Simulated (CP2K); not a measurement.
## Inner-shell spectrum of vinylketene

Aim: the absorption lines of gas-phase vinylketene (C K edge), atom by atom, and how they depend on functional, basis and the core-level correction.

Program: CP2K 2026.2. Level of theory: linear-response TDDFT with core-valence separation, all-electron GAPW. Results are calculated unless marked as measured.

## Step 1: The structure

Bond lengths: C1–C2 1.338 Å, C2–C3 1.442 Å, C3–C4 1.300 Å, C4–O5 1.176 Å, C1–H6 1.086 Å, C1–H7 1.086 Å, C2–H8 1.090 Å, C3–H9 1.083 Å. Angles: C1–C2–C3 123.2°, C1–C2–H8 119.2°, C3–C2–H8 117.7°, C2–C1–H6 122.5°, C2–C1–H7 120.4°, H6–C1–H7 117.1°, C2–C3–C4 122.1°, C2–C3–H9 119.3°, C4–C3–H9 118.6°, C3–C4–O5 179.9°.

## Step 2: Relaxing the start structure

The start structure is a rough guess, built from the bonding pattern.

Input file run.inp:

```
&GLOBAL
  PROJECT mol
  RUN_TYPE GEO_OPT
  PRINT_LEVEL LOW
  PREFERRED_DIAG_LIBRARY SCALAPACK
&END GLOBAL
&MOTION
  &GEO_OPT
    OPTIMIZER BFGS
    MAX_ITER 60
    MAX_FORCE 6.0E-4
    MAX_DR 6.0E-3
    RMS_DR 3.0E-3
  &END GEO_OPT
&END MOTION
&FORCE_EVAL
  &DFT
    BASIS_SET_FILE_NAME BASIS_MOLOPT_UZH
    POTENTIAL_FILE_NAME POTENTIAL_UZH
    CHARGE 0
    &MGRID
      CUTOFF 320
      REL_CUTOFF 40
    &END MGRID
    &SCF
      EPS_SCF 1.0E-6
      MAX_SCF 60
    &END SCF
    &XC
      &XC_FUNCTIONAL PBE
      &END XC_FUNCTIONAL
    &END XC
  &END DFT
  &SUBSYS
    &CELL
      ABC 13 13 13
      PERIODIC XYZ
    &END CELL
    &TOPOLOGY
      &CENTER_COORDINATES
      &END CENTER_COORDINATES
    &END TOPOLOGY
    &COORD
      C    -1.501100    0.432600   -0.457500
      C    -0.416400    0.234200    0.301000
      C     0.802500   -0.350500   -0.202100
      C     1.843800   -0.533500    0.554000
      O     2.786700   -0.699900    1.236000
      H    -1.535200    0.164600   -1.509100
      H    -2.396200    0.877100   -0.031300
      H    -0.442600    0.524100    1.351200
      H     0.858500   -0.648800   -1.242200
    &END COORD
    &KIND C
      BASIS_SET TZV2P-MOLOPT-PBE-GTH-q4
      POTENTIAL GTH-PBE-q4
    &END KIND
    &KIND O
      BASIS_SET TZV2P-MOLOPT-PBE-GTH-q6
      POTENTIAL GTH-PBE-q6
    &END KIND
    &KIND H
      BASIS_SET TZV2P-MOLOPT-PBE-GTH-q1
      POTENTIAL GTH-PBE-q1
    &END KIND
  &END SUBSYS
&END FORCE_EVAL
```

On the command line:

```bash
$ OMP_NUM_THREADS=2 cp2k.psmp -i run.inp -o run.out
```

Numbers of over 12 decimals in the logs are rounded to 6 here.

Output:

```text
 [... set-up and first SCF ...]
    16 DIIS/Diag.  0.65E-06    1.3     0.00000093       -41.0928011122 -1.69E-12
  *** SCF run converged in    16 steps ***
  Electronic density on regular grids:        -26.0000000131       -0.0000000131
  Core density on regular grids:               25.9999999983       -0.0000000017
  Total charge density on r-space grids:       -0.0000000148
  Total charge density g-space grids:          -0.0000000148
  Overlap energy of the core charge distribution:               5.30905e-06
[...]
Total charge density on r-space grids:        0.0000000553
  Total charge density g-space grids:           0.0000000553
  Overlap energy of the core charge distribution:               4.15971e-06
  Self energy of the core charge distribution:               -100.493747
  Core Hamiltonian energy:                                     30.310823
  Hartree energy:                                              40.862277
  Exchange-correlation energy:                                -11.773921
  Total energy:                                               -41.094564
 ENERGY| Total FORCE_EVAL ( QS ) energy [hartree]            -41.094564
```

Wall time 3.3 min (2 threads of Arm Neoverse V1, shared host); peak memory 1.2 GiB; 5.5 min of CPU time.

The optimisation converged. Bond lengths (Å): C1–C2 1.346, C2–C3 1.456, C3–C4 1.327, C4–O5 1.176, C–H 1.088 to 1.092.

## Step 3: C K edge, PBEh(45%), aug-cc-pVDZ

One atom of each bonding pattern is excited: C1 (bonded to C and 2 H), C2 (bonded to 2 C and H), C3 (bonded to 2 C and H) and C4 (bonded to C and O).

Input file run.inp:

```
&GLOBAL
  PROJECT mol
  RUN_TYPE ENERGY
  PRINT_LEVEL LOW
  PREFERRED_DIAG_LIBRARY SCALAPACK
&END GLOBAL
&FORCE_EVAL
  &DFT
    BASIS_SET_FILE_NAME EMSL_BASIS_SETS
    POTENTIAL_FILE_NAME POTENTIAL
    AUTO_BASIS RI_XAS MEDIUM
    CHARGE 0
    &MGRID
      CUTOFF 300
      REL_CUTOFF 50
      NGRIDS 5
    &END MGRID
    &QS
      METHOD GAPW
    &END QS
    &POISSON
      PERIODIC NONE
      PSOLVER WAVELET
    &END POISSON
    &SCF
      SCF_GUESS ATOMIC
      EPS_SCF 1.0E-07
      MAX_SCF 60
    &END SCF
    &XC
      &XC_FUNCTIONAL
        &HYB_GGA_XC_PBEH
          _BETA 0.45
        &END HYB_GGA_XC_PBEH
      &END XC_FUNCTIONAL
      &HF
        FRACTION 0.45
        &MEMORY
          MAX_MEMORY 4800
        &END MEMORY
      &END HF
    &END XC
    &XAS_TDP
      &DONOR_STATES
        DEFINE_EXCITED BY_INDEX
        ATOM_LIST 1 2 3 4
        STATE_TYPES 1s 1s 1s 1s
        N_SEARCH 5
        LOCALIZE
      &END DONOR_STATES
      TAMM_DANCOFF T
      N_EXCITED 30
      GRID C 150 200
      &KERNEL
        RI_REGION 3
        &XC_FUNCTIONAL
          &HYB_GGA_XC_PBEH
            _BETA 0.45
          &END HYB_GGA_XC_PBEH
        &END XC_FUNCTIONAL
        &EXACT_EXCHANGE
          FRACTION 0.45
        &END EXACT_EXCHANGE
      &END KERNEL
    &END XAS_TDP
    &LOCALIZE
    &END LOCALIZE
  &END DFT
  &SUBSYS
    &CELL
      ABC 14 14 14
      PERIODIC NONE
    &END CELL
    &TOPOLOGY
      &CENTER_COORDINATES
      &END CENTER_COORDINATES
    &END TOPOLOGY
    &COORD
      C    -1.528381    0.444903   -0.470509
      C    -0.433969    0.241210    0.285458
      C     0.807439   -0.349869   -0.193651
      C     1.868905   -0.546014    0.577994
      O     2.808459   -0.721712    1.262964
      H    -1.559664    0.173379   -1.526231
      H    -2.422987    0.890417   -0.040248
      H    -0.454224    0.530342    1.338267
      H     0.914423   -0.662655   -1.234044
    &END COORD
    &KIND C
      BASIS_SET aug-cc-pVDZ
      POTENTIAL ALL
    &END KIND
    &KIND O
      BASIS_SET aug-cc-pVDZ
      POTENTIAL ALL
    &END KIND
    &KIND H
      BASIS_SET aug-cc-pVDZ
      POTENTIAL ALL
    &END KIND
  &END SUBSYS
&END FORCE_EVAL
```

Output:

```text
[banner, memory and clock lines left out]
 [... set-up lines ...]
 [... banner ...]
 TOTAL NUMBERS AND MAXIMUM NUMBERS
  Total number of            - Atomic kinds:                                   3
                             - Atoms:                                          9
                             - Shell sets:                                    60
                             - Shells:                                        65
                             - Primitive Cartesian functions:                113
                             - Cartesian basis functions:                    161
                             - Spherical basis functions:                    151
  Maximum angular momentum of the orbital basis functions:                     2
 SCF PARAMETERS         Density guess:                                    ATOMIC
                        max_scf:                                              60
                        max_scf_history:                                       0
                        max_diis:                                              4
                        eps_scf:                                        1.00E-07
                        eps_scf_history:                                0.00E+00
                        eps_diis:                                       1.00E-01
                        eps_eigval:                                     1.00E-05
                        level_shift [a.u.]:                             0.000000
                        Mixing method:                           DIRECT_P_MIXING
                        No outer SCF
 Extrapolation method: initial_guess
 Number of electrons:                                                         36
 Number of occupied orbitals:                                                 18
 Number of molecular orbitals:                                                18
 Number of orbital functions:                                                151
 Number of independent orbital functions:                                    151
 SCF WAVEFUNCTION OPTIMIZATION
  Step     Update method      Time    Convergence         Total energy    Change
     1 P_Mix/Diag. 0.40E+00    9.7     0.94178492      -230.9466966685 -2.31E+02
     2 P_Mix/Diag. 0.40E+00    3.1     0.64983590      -230.3115614679  6.35E-01
     3 P_Mix/Diag. 0.40E+00    3.2     0.40757058      -230.0327552708  2.79E-01
     4 P_Mix/Diag. 0.40E+00    3.2     0.26602913      -229.9043113926  1.28E-01
     5 P_Mix/Diag. 0.40E+00    3.2     0.17285395      -229.8417083832  6.26E-02
     6 P_Mix/Diag. 0.40E+00    3.2     0.11275507      -229.8095244021  3.22E-02
     7 P_Mix/Diag. 0.40E+00    3.0     0.07353775      -229.7922213990  1.73E-02
     8 DIIS/Diag.  0.16E-02    3.1     0.05520989      -229.7825938903  9.63E-03
     9 DIIS/Diag.  0.41E-03    3.1     0.00238623      -229.7693189783  1.33E-02
    10 DIIS/Diag.  0.79E-03    3.1     0.00384482      -229.7693161204  2.86E-06
    11 DIIS/Diag.  0.11E-03    3.2     0.00055683      -229.7693198241 -3.70E-06
    12 DIIS/Diag.  0.66E-04    3.1     0.00005690      -229.7693198687 -4.45E-08
    13 DIIS/Diag.  0.24E-04    3.2     0.00001695      -229.7693198704 -1.72E-09
    14 DIIS/Diag.  0.64E-05    3.2     0.00000584      -229.7693198706 -2.44E-10
    15 DIIS/Diag.  0.16E-05    3.1     0.00000198      -229.7693198706 -2.11E-11
    16 DIIS/Diag.  0.75E-06    3.1     0.00000113      -229.7693198707 -3.61E-12
    17 DIIS/Diag.  0.43E-06    3.2     0.00000030      -229.7693198707 -7.67E-13
    18 DIIS/Diag.  0.24E-06    3.1     0.00000011      -229.7693198707 -1.14E-13
    19 DIIS/Diag.  0.11E-06    3.3     0.00000013      -229.7693198707  2.84E-14
    20 DIIS/Diag.  0.43E-07    3.2     0.00000001      -229.7693198707 -2.84E-14
  *** SCF run converged in    20 steps ***
  Electronic density on regular grids:        -26.7040321146        9.2959678854
  Core density on regular grids:               36.0000000000       -0.0000000000
  Hard and soft densities (Lebedev):         -191.4238372854     -182.1278688684
  Total Rho_soft + Rho1_hard - Rho1_soft      -36.0000005315
  Total charge density (r-space):              -0.0000005315
  Total Rho_soft + Rho0_soft (g-space):        -0.0000005929
  Overlap energy of the core charge distribution:               1.71506e-05
  Self energy of the core charge distribution:               -195.003003
  Core Hamiltonian energy:                                    -34.163541
  Hartree energy:                                              71.175863
  Exchange-correlation energy:                                 -7.212416
  Hartree-Fock Exchange energy:                               -13.617525
  GAPW| Exc from hard and soft atomic rho1:                   -10.576892
  GAPW| local Eh = 1 center integrals:                        -40.371823
  Total energy:                                              -229.769320
  !===========================================================================!
  !                              XAS TDP                                      !
  !    Starting TDDFPT driven X-rays absorption spectroscopy calculations     !
  !===========================================================================!
  # Create and initialize the XAS_TDP environment
 LOCALIZE| The spread relative to a set of orbitals is computed
 LOCALIZE| Orbitals to be localized: Those with index between          1 and        5
 LOCALIZE| Spread defined by the Berry phase operator
 LOCALIZE| Optimal unitary transformation generated by Jacobi algorithm
  XAS_TDP| Reference calculation: Restricted Closed-Shell Kohn-Sham
  XAS_TDP| Tamm-Dancoff Approximation (TDA): On
  XAS_TDP| Transition Dipole Representation: VELOCITY
  XAS_TDP| EPS_PGF_XAS: 1.0E-05 (= EPS_PGF_ORB)
  XAS_TDP| EPS_FILTER: 1.0E-10
  XAS_TDP| Radial Grid(s) Info: Kind,  na,  nr
                                   C, 150, 200
  XAS_TDP| RI Region's Radius:  3.00 Ang
  XAS_TDP| XC Kernel Functional(s) used for the kernel:
 [... set-up lines ...]
  XAS_TDP| Exact Exchange Kernel: Yes
  EXACT_EXCHANGE| Scale: 0.450
  EXACT_EXCHANGE| Potential : Coulomb
  EXACT_EXCHANGE| EPS_SCREENING: 1.0E-08
  XAS_TDP| Overlap matrix occupation:  1.00
  # Localizing core orbitals for better identification
    Spread Functional     sum_in -w_i ln(|z_in|^2)    sum_in w_i(1-|z_in|^2)
                          sum_in w_i(1-|z_in|^2)/n
    Initial Spread (Berry) :                 0.6050977263        0.6042225974
                                             0.1208445195
    Localization by iterative Jacobi rotation
    Localization  for spin   1 converged in      2 iterations
    Spread Functional     sum_in -w_i ln(|z_in|^2)    sum_in w_i(1-|z_in|^2)
                          sum_in w_i(1-|z_in|^2)/n
    Total Spread (Berry) :                   0.4472850684        0.4468939505
                                             0.0893787901
  # Diagonalize localized MOs wrt the KS matrix in the subspace of each excited
    atom for better donor state identification.
  # Assign the relevant subset of the    5  lowest energy MOs to excited atoms
                    Associated    Associated        Distance to   MO spread (Ang^2)
  Spin  MO index    atom index     atom kind    MO center (Ang)   -w_i ln(|z_ij|^2)
     1         2             4             C          1.533E-04           2.757E-02
     1         3             2             C          3.466E-05           2.756E-02
     1         4             3             C          1.043E-04           2.758E-02
     1         5             1             C          3.713E-06           2.757E-02
  # Integrating the xc kernel on the atomic grids ...
      Excited atom, natoms in RI_REGION:
                 1                    7
                 2                    8
                 3                    8
                 4                    6
  # Computing the RI 3-center Coulomb integrals ...
  # Computing the RI 3-center Exchange integrals for batch    1(/   2) of 2 atoms of kind: C
  # Start of calculations for donor state of type 1s for atom   2 of kind C
    The following localized MO(s) have been associated with the donor state(s)
    based on the overlap with the components of a minimal STO basis:
                                             Spin   MO index     overlap(sum)
                                                1          3          0.98432
    The next best overlap for spin 1 is 0.00000 for MO with index    1
    Mulliken population analysis retricted to the associated MO(s) yields:
                                                  Spin  MO index     charge
                                                     1         3      0.983
    Calculations done:
    First singlet XAS excitation energy (eV):                281.648698
  # Start of calculations for donor state of type 1s for atom   3 of kind C
    The following localized MO(s) have been associated with the donor state(s)
    based on the overlap with the components of a minimal STO basis:
                                             Spin   MO index     overlap(sum)
                                                1          4          0.98729
    The next best overlap for spin 1 is 0.00000 for MO with index    1
    Mulliken population analysis retricted to the associated MO(s) yields:
                                                  Spin  MO index     charge
                                                     1         4      0.987
    Calculations done:
    First singlet XAS excitation energy (eV):                282.156130
  # Computing the RI 3-center Exchange integrals for batch    2(/   2) of 2 atoms of kind: C
  # Start of calculations for donor state of type 1s for atom   1 of kind C
    The following localized MO(s) have been associated with the donor state(s)
    based on the overlap with the components of a minimal STO basis:
                                             Spin   MO index     overlap(sum)
                                                1          5          0.98673
    The next best overlap for spin 1 is 0.00000 for MO with index    1
    Mulliken population analysis retricted to the associated MO(s) yields:
                                                  Spin  MO index     charge
                                                     1         5      0.986
    Calculations done:
    First singlet XAS excitation energy (eV):                280.957962
  # Start of calculations for donor state of type 1s for atom   4 of kind C
    The following localized MO(s) have been associated with the donor state(s)
    based on the overlap with the components of a minimal STO basis:
                                             Spin   MO index     overlap(sum)
                                                1          2          1.00121
    The next best overlap for spin 1 is 0.00000 for MO with index    1
    Mulliken population analysis retricted to the associated MO(s) yields:
                                                  Spin  MO index     charge
                                                     1         2      1.002
    Calculations done:
    First singlet XAS excitation energy (eV):                282.164180
  !===========================================================================!
  !     End of TDDFPT driven X-rays absorption spectroscopy calculations      !
  !===========================================================================!
 ENERGY| Total FORCE_EVAL ( QS ) energy [hartree]           -229.769320
```

It took 87 s on 2 threads; peak memory 1.8 GiB.

151 basis functions. The leading line of an atom is its first one with 35 % of the strongest within 2.5 eV of its lowest line over the strength cut. The first lines with a strength over 0.0015, states within 0.01 eV together:

```
                    atom  energy (eV)  states  strength, one atom
C1 (bonded to C and 2 H)       280.96       1              0.0475
                               283.44       1              0.0049
                               284.03       1              0.0048
                               284.44       1              0.0119
                               285.50       1              0.0061
                               285.64       1              0.0062
                               286.29       1              0.0033
C2 (bonded to 2 C and H)       281.65       1              0.0524
                               283.38       1              0.0081
                               284.73       1              0.0148
                               286.01       1              0.0031
                               286.50       1              0.0018
                               286.85       1              0.0016
                               286.92       1              0.0080
C3 (bonded to 2 C and H)       283.15       1              0.0224
                               284.64       1              0.0055
                               284.73       1              0.0216
                               285.23       1              0.0122
                               286.35       1              0.0035
                               286.64       1              0.0071
                               287.00       1              0.0026
  C4 (bonded to C and O)       282.16       1              0.0754
                               284.88       1              0.0667
                               289.03       1              0.0036
                               291.34       1              0.0022
                               292.77       1              0.0018
                               293.62       1              0.0018
                               294.30       1              0.0020
```

On this uncorrected scale the thresholds (GW2X ionisation energy less its shift, from the run below) lie at C1 285.9, C2 286.7, C3 286.7 and C4 289.9 eV; lines above them are discretised continuum.

Broadened with Gaussians of full width 0.5 eV, alike atoms added (oscillator strength per eV; rows of zeros left out):

```
E (eV)    sum     C1     C2     C3
280.50  0.009  0.009  0.000  0.000
280.75  0.055  0.055  0.000  0.000
281.00  0.088  0.087  0.001  0.000
281.25  0.052  0.035  0.017  0.000
281.50  0.081  0.004  0.077  0.000
281.75  0.109  0.000  0.088  0.000
282.00  0.131  0.000  0.025  0.000
282.25  0.132  0.000  0.002  0.000
282.50  0.041  0.000  0.000  0.001
282.75  0.011  0.000  0.000  0.007
283.00  0.038  0.001  0.003  0.033
283.25  0.056  0.006  0.013  0.037
283.50  0.033  0.009  0.013  0.011
283.75  0.011  0.007  0.003  0.001
284.00  0.012  0.012  0.000  0.000
284.25  0.029  0.020  0.002  0.005
284.50  0.096  0.023  0.016  0.031
284.75  0.192  0.009  0.028  0.051
285.00  0.155  0.004  0.012  0.033
285.25  0.064  0.009  0.003  0.025
285.50  0.037  0.021  0.003  0.011
285.75  0.025  0.017  0.006  0.003
286.00  0.018  0.007  0.007  0.003
286.25  0.022  0.008  0.005  0.009
286.50  0.039  0.015  0.007  0.017
286.75  0.058  0.026  0.016  0.016
287.00  0.047  0.020  0.017  0.010
287.25  0.034  0.008  0.010  0.015
287.50  0.049  0.006  0.012  0.030
287.75  0.049  0.009  0.014  0.026
288.00  0.043  0.009  0.016  0.017
288.25  0.026  0.007  0.011  0.008
288.50  0.020  0.004  0.009  0.006
288.75  0.035  0.001  0.011  0.020
289.00  0.047  0.001  0.010  0.029
289.25  0.036  0.005  0.006  0.020
289.50  0.023  0.008  0.004  0.008
289.75  0.014  0.006  0.003  0.002
290.00  0.016  0.003  0.005  0.004
290.25  0.024  0.003  0.007  0.011
290.50  0.024  0.005  0.005  0.012
290.75  0.018  0.003  0.003  0.011
291.00  0.041  0.008  0.008  0.021
291.25  0.085  0.026  0.013  0.039
291.50  0.077  0.023  0.009  0.040
```

(Part 1 of 2 ends here.)

[Banner, clock and machine lines of the logs are left out without a mark of their own.]

[Logs are printed without paths, hosts, clocks, repeated set-up lines and the standing remarks that a program may print on its own settings, such as how far it seeks lower states.]

[Hosts, paths, dates, database ids (printed as entryN), source tags and the programs' standing remarks are cut or masked in the printed files.]
